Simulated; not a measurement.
**What ZrGeTe3 (built on the sites of a database entry of ZrPbO3) distorts into**

Aim: this structure of ZrGeTe3 (built on the sites of a database entry of ZrPbO3) is to be tested for unstable modes, and one is followed downhill.

Calculated with an electronic-structure code; DFT PBEsol, scalar-relativistic, plane waves, PAW.

Most raw output is cut from this account.

The structure was built from a prototype and need not be the compound's stable phase.

**1. Starting point**

Symmetry: Pm-3m, No. 221, cubic system. Conventional cell: a = 5.495 Å, b = 5.495 Å, c = 5.495 Å, α = 90.00°, β = 90.00°, γ = 90.00°. Nearest to Zr lie 6 Te at 2.75 Å. Ge has 12 Te at 3.89 Å nearest. Nearest to Te lie 2 Zr at 2.75 Å. Farther neighbours and most contacts between anions are not listed.

**2. The dispersion**

The cell comes from relaxations at this level that are not shown. Stability and thermal properties need the whole zone. Linear response on a 2×2×2 q mesh gives force constants as far as a supercell of that size would.

Input file input.yaml:

```yaml
crystal:
  lattice:
    - [5.4945053089, 0.0, 0.0]
    - [0.0, 5.4945053089, 0.0]
    - [0.0, 0.0, 5.4945053089]
  atoms:
    - { symbol: Zr, position: [0.0, 0.0, 0.0] }
    - { symbol: Ge, position: [0.5, 0.5, 0.5] }
    - { symbol: Te, position: [0.5, 0.0, 0.0] }
    - { symbol: Te, position: [0.0, 0.0, 0.5] }
    - { symbol: Te, position: [0.0, 0.5, 0.0] }
kpoints:
  mp_grid: { grid: [6, 6, 6] }
hamiltonian:
  xc: pbesol
scf:
  occupations: { method: methfessel_paxton, width: 0.15 }
output:
  eigenvalues: true
phonons:
  method: dfpt
  qmesh: [2, 2, 2]
  temperatures: { t_max: 1000, t_step: 50 }
  qpath:
    path:
      - [[0.0, 0.0, 0.0], [0.0, 0.5, 0.0], [0.5, 0.5, 0.0], [0.0, 0.0, 0.0], [0.5, 0.5, 0.5], [0.0, 0.5, 0.0]]
      - [[0.5, 0.5, 0.5], [0.5, 0.5, 0.0]]
    npoints: 10
```

Command:

```
$ dft run input.yaml --threads 8 --pin off --max-ram 14336MiB --backend cpu --events-out ev --progress --plain --runs-dir out
```

Run time: 2.6 min. Hardware: 8 threads of Arm Neoverse V2, shared host; peak memory 1.8 GiB.

This step gave:

* volume per atom: 33.18 Å³
* gap on the k-mesh: 0 eV
* sum-rule residual before enforcement: 1.02e-4 eV/Å²
* lowest frequency on the path: -122.4 cm⁻¹
* point group: m-3m
* highest frequency on the path or at a solved wavevector: 222.1 cm⁻¹
* highest optical mode at the zone centre (no LO-TO term): 215.6 cm⁻¹
* lowest optical zone-centre mode: -118.0 cm⁻¹
* lowest mode on the q mesh (acoustic modes at Γ apart): -122.4 cm⁻¹

Frequencies (cm⁻¹) solved at each irreducible wavevector; negative means imaginary. Frequencies by wavevector, by row:

| q in reciprocal lattice units | star | mode 1 | mode 2 | mode 3 | mode 4 | mode 13 | mode 14 | mode 15 |
| --- | --- | --- | --- | --- | --- | --- | --- | --- |
| 0 0 0 | 1 | -118 | -118 | -118 | -79.7 | 215.6 | 215.6 | 215.6 |
| 0 0 -0.5 | 3 | -113.5 | -113.5 | -89.4 | -80.9 | 184.7 | 219.1 | 219.1 |
| 0 -0.5 -0.5 | 3 | -122.4 | -122.4 | -102.9 | -92.4 | 164.8 | 194 | 222.1 |
| -0.5 -0.5 -0.5 | 1 | -110.2 | -110.2 | -110.2 | -91.9 | 156 | 156 | 204.1 |

Interpolated from a 2×2×2 q mesh. The phonon branches at the labelled points (cm⁻¹):

| point | branch 1 | branch 2 | branch 3 | branch 4 | branch 12 | branch 13 | branch 14 | branch 15 |
| --- | --- | --- | --- | --- | --- | --- | --- | --- |
| Γ | -118 | -118 | -118 | -80 | 0 | 216 | 216 | 216 |
| halfway | -116 | -116 | -105 | -80 | 102 | 210 | 217 | 217 |
| X | -114 | -114 | -89 | -81 | 174 | 185 | 219 | 219 |
| halfway | -118 | -111 | -104 | -92 | 169 | 180 | 212 | 221 |
| M | -122 | -122 | -103 | -92 | 165 | 165 | 194 | 222 |
| halfway | -118 | -111 | -107 | -87 | 103 | 205 | 214 | 219 |
| Γ | -118 | -118 | -118 | -80 | 0 | 216 | 216 | 216 |
| halfway | -114 | -114 | -104 | -87 | 104 | 205 | 205 | 218 |
| R | -110 | -110 | -110 | -92 | 156 | 156 | 156 | 204 |
| halfway | -112 | -111 | -111 | -91 | 165 | 176 | 205 | 217 |
| X | -114 | -114 | -89 | -81 | 174 | 185 | 219 | 219 |
| jump to R | -110 | -110 | -110 | -92 | 156 | 156 | 156 | 204 |
| halfway | -116 | -116 | -102 | -98 | 160 | 160 | 187 | 214 |
| M | -122 | -122 | -103 | -92 | 165 | 165 | 194 | 222 |

Symmetry leaves 4 wavevectors to solve. The lowest mode among them, the acoustic zeros apart, lies at q = (0, -0.5, -0.5) and is imaginary, 122.4i cm⁻¹, so the energy falls along it.

**3. The mode frozen in, largest atomic shift 0 Å**

The mode followed lies at q = (0, -0.5, -0.5) with frequency 122.4i cm⁻¹ and is 2-fold degenerate, the softest among the wavevectors solved. At small amplitude the distorted cell has space group no. 51 by a symmetry search on the positions. The undistorted cell that holds it gives the zero of energy on the same k mesh.

System of this step: ZrGeTe3 (built on the sites of a database entry of ZrPbO3). The structure is cubic, space group Pm-3m (No. 221). Conventional cell: a = 5.495 Å, b = 5.495 Å, c = 5.495 Å, α = 90.00°, β = 90.00°, γ = 90.00°. Nearest to Zr lie 6 Te at 2.75 Å. Nearest to Ge lie 12 Te at 3.89 Å. Nearest to Te lie 2 Zr at 2.75 Å. Te has 2 Zr at 2.75 Å nearest. Farther neighbours and most contacts between anions are not listed.

Input file input.yaml:

```yaml
crystal:
  lattice:
    - [-5.4945053089, 0.0, 0.0]
    - [0.0, -5.4945053089, -5.4945053089]
    - [0.0, -5.4945053089, 5.4945053089]
  atoms:
    - { symbol: Zr, position: [1.0, 1.0, 0.0] }
    - { symbol: Zr, position: [1.0, 0.5, 0.5] }
    - { symbol: Ge, position: [0.5, 0.0, 0.5] }
    - { symbol: Ge, position: [0.5, 0.5, 0.0] }
    - { symbol: Te, position: [0.5, 0.5, 0.5] }
    - { symbol: Te, position: [0.5, 0.0, 0.0] }
    - { symbol: Te, position: [0.0, 0.25, 0.75] }
    - { symbol: Te, position: [0.0, 0.75, 0.25] }
    - { symbol: Te, position: [1.0, 0.75, 0.75] }
    - { symbol: Te, position: [1.0, 0.25, 0.25] }
kpoints:
  mp_grid: { grid: [6, 4, 4] }
hamiltonian:
  xc: pbesol
scf:
  occupations: { method: methfessel_paxton, width: 0.15 }
output:
  forces: true
  stress: true
  eigenvalues: true
```

Wall time 5.5 s (8 threads); peak memory 1.7 GiB; 39 s of CPU time.

Numbers from this step:

```
pressure                         : -0.03644 GPa
energy from the undistorted cell : 0 meV/atom
```

The run ends at a pressure of -0.04 GPa.

**4. The mode frozen in, largest atomic shift 0.6 Å**

The atoms are moved along the unstable eigenvector, the largest shift by 0.6 Å, with the cell fixed.

input.yaml, the sections that differ from step 3:

```yaml
crystal:
  lattice:
    - [-5.4945053089, 0.0, 0.0]
    - [0.0, -5.4945053089, -5.4945053089]
    - [0.0, -5.4945053089, 5.4945053089]
  atoms:
    - { symbol: Zr, position: [1.0, 0.9902316725, 0.0] }
    - { symbol: Zr, position: [1.0, 0.5097683275, 0.5] }
    - { symbol: Ge, position: [0.5, 0.0772160631, 0.5] }
    - { symbol: Ge, position: [0.5, 0.4227839369, 0.0] }
    - { symbol: Te, position: [0.5, 0.4679158705, 0.5] }
    - { symbol: Te, position: [0.5, 0.0320841295, 0.0] }
    - { symbol: Te, position: [0.0, 0.25, 0.75] }
    - { symbol: Te, position: [0.0, 0.75, 0.25] }
    - { symbol: Te, position: [1.0, 0.75, 0.75] }
    - { symbol: Te, position: [1.0, 0.25, 0.25] }
# kpoints, hamiltonian, scf, output: as in step 3
```

Wall time 8.4 s (8 threads); peak memory 1.9 GiB; 63 s of CPU time.

Numbers from this step:

- pressure: 0.6113 GPa
- energy from the undistorted cell: -152.9 meV/atom

The energy, extrapolated to zero smearing, is -152.86 meV/atom against the undistorted cell.

The run ends at a pressure of 0.61 GPa, with forces up to 1.5 eV/Å.

**5. Energy along the mode, all amplitudes (two of the runs are shown above)**

An imaginary frequency means negative curvature, so the energy should fall and then rise again as anharmonic terms take over.

This step gave:

- depth at the lowest point sampled: 152.9 meV/atom
- largest atomic shift at that point: 0.6 Å

The energy from the parent by largest atomic shift:

```
largest atomic shift (Å)  energy from the parent (meV/atom)
                   0.000                                  0
                   0.040                             -0.814
                   0.080                              -3.26
                   0.140                              -10.0
                   0.220                              -24.5
                   0.320                              -50.3
                   0.450                              -93.7
                   0.600                               -153
```

Displacement at unit largest shift by atom:

| atom | x (Å) | y (Å) | z (Å) | size |
| --- | --- | --- | --- | --- |
| Zr1 | 0.000 | 0.089 | 0.089 | 0.126 |
| Zr2 | 0.000 | -0.089 | -0.089 | 0.126 |
| Ge3 | 0.000 | -0.707 | -0.707 | 1.000 |
| Ge4 | 0.000 | 0.707 | 0.707 | 1.000 |
| Te5 | 0.000 | 0.294 | 0.294 | 0.416 |
| Te6 | 0.000 | -0.294 | -0.294 | 0.416 |
| Te7 | 0.000 | 0.000 | 0.000 | 0.000 |
| Te8 | 0.000 | 0.000 | 0.000 | 0.000 |
| Te9 | 0.000 | 0.000 | 0.000 | 0.000 |
| Te10 | 0.000 | 0.000 | 0.000 | 0.000 |

The lowest of the steps tried is the last one, at 0.6 Å, 153 meV/atom below the parent; the bottom of the well need not coincide with a step.

**6. Relaxing from the distorted cell**

Starting from the lowest point found, all atoms and the cell are let go, so that strain and other modes of the same symmetry can join in.

Edit input.yaml of step 4 so:

```diff
@@ -26 +26,6 @@
   eigenvalues: true
+relax:
+  adjacent_minimum: "off"
+  f_tol: 0.002
+  max_steps: 120
+  cell: { stress_tol: 0.03 }
```

Wall time 3.2 min (8 threads); peak memory 2.1 GiB.

The steps of the relaxation:

```
step  energy less that of the first step (eV)  largest force component (eV/Å)  pressure (GPa)  volume (Å³)
   1                                   0.0000                          1.0939            0.61       331.75
   2                                  -0.7147                          0.8699           -0.06       340.83
   3                                  -1.0412                          0.4566            1.17       341.34
   4                                  -1.3836                          0.2221            0.10       349.82
   5                                  -1.5930                          0.2037            0.25       351.14
   6                                  -1.7398                          0.1273           -0.13       353.34
   7                                  -1.7934                          0.0478           -0.19       353.49
   8                                  -1.8129                          0.0684            0.00       349.03
   9                                  -1.8398                          0.2168            0.23       343.21
  10                                  -1.8711                          0.0618            0.23       345.31
  11                                  -1.8290                          0.0878           -1.10       354.69
  12                                  -1.8851                          0.0525            0.09       346.75
  13                                  -1.8857                          0.0074            0.01       347.17
  14                                  -1.8857                          0.0096           -0.06       347.59
  15                                  -1.8859                          0.0033            0.00       347.19
  16                                  -1.8859                          0.0013            0.00       347.18
 17*                                  -1.9092                          0.0045            0.12       347.18
  18                                  -1.9125                          0.0089            0.02       347.93
  19                                  -1.9127                          0.0009            0.00       347.93
 20*                                  -1.9128                          0.0009            0.00       347.93
```

Relaxation steps marked * repeat the geometry before them on a plane-wave basis chosen anew for their cell, so energy and pressure can jump there. Relaxation steps 11, 14 were tried and not accepted.

Forces are held to the 8 operations that the run works with; a distortion that breaks them can't arise in this run.

```
     cell as run  before  after   change
           a (Å)   5.495  5.597   +1.9 %
           b (Å)   7.770  9.050  +16.5 %
           c (Å)   7.770  6.869  -11.6 %
volume (Å³/atom)   33.18  34.79   +4.9 %
```

The atoms that moved most (Å, as changes of fractional coordinates times the final cell):

```
atom     dx      dy      dz  length
 Ge4  0.000   0.989   0.989   1.398
 Ge3  0.000  -0.989  -0.989   1.398
 Te5  0.000  -0.348  -0.348   0.493
 Te6  0.000   0.348   0.348   0.493
 Zr2  0.000  -0.032  -0.032   0.046
 Zr1  0.000   0.032   0.032   0.046
```

Final coordinates:

```xyz
10
Lattice="-5.5970 0.0000 0.0000 0.0000 -6.3994 -6.3994 0.0000 -4.8570 4.8570" Properties=species:S:1:pos:R:3 pbc="T T T"
Zr   -5.5970   -6.3046   -6.3046
Zr   -5.5970   -5.7230   -0.8660
Ge   -2.7985   -3.9114    0.9456
Ge   -2.7985   -1.7168   -1.7168
Te   -2.7985   -5.7714   -0.9144
Te   -2.7985    0.1432    0.1432
Te    0.0000   -5.2426    2.0429
Te    0.0000   -6.0138   -3.5853
Te   -5.5970   -8.4423   -1.1568
Te   -5.5970   -2.8141   -0.3856
```

This step gave:

```yaml
pressure: 0.003050 GPa
volume_per_atom: 34.79 Å³
```

The distorted start has space group Pmma; the relaxation ends in Pmma.

**7. What came out**

| Quantity | Value |
| --- | --- |
| unstable mode of the parent | q = (0, -0.5, -0.5), 122i cm⁻¹ |
| depth at the lowest point sampled | 153 meV/atom |
| largest atomic shift at that point | 0.6 Å |
| space group reached (within 0.01 Å) | Pmma |
| energy gained over the parent (first relaxation, on the mesh of the frozen mode) | 344 meV/atom |
| volume per atom, phase reached | 34.8 Å³ |

In words: Along this mode the structure falls into Pmma, 344 meV/atom below the parent. At the parent's cell the well is 152.9 meV/atom deep on the steps tried, with its lowest point at a shift of 0.6 Å. That is the last step tried, so the steps alone don't bracket the bottom of the well. Relaxing atoms and cell changes the gain by +191.56 meV/atom against the lowest step (energies at zero smearing). The modes of the phase reached were not computed on this path. Of the 6 patterns followed to their end from this parent, this one ends 124 meV/atom above the lowest, R3m. Each path keeps the symmetry of its pattern, so a lower phase may lie along a pattern not tried. With no gap, or one that is small against the smearing, the frequencies hang on the k mesh and the smearing, most of all near Kohn anomalies. Spin-orbit coupling is left out, which can matter for the heavy elements here. A phonon run warned that its eigensolver left some bands unconverged in a pass. The starting cell was built on a prototype and not taken from a measurement, so the phase need not exist.

[Logs are printed without paths, hosts, clocks, repeated set-up lines and the standing remarks that a program may print on its own settings, such as how far it seeks lower states.]

[Hosts, paths, dates, database ids (printed as entryN), source tags and the programs' standing remarks are cut or masked in the printed files.]
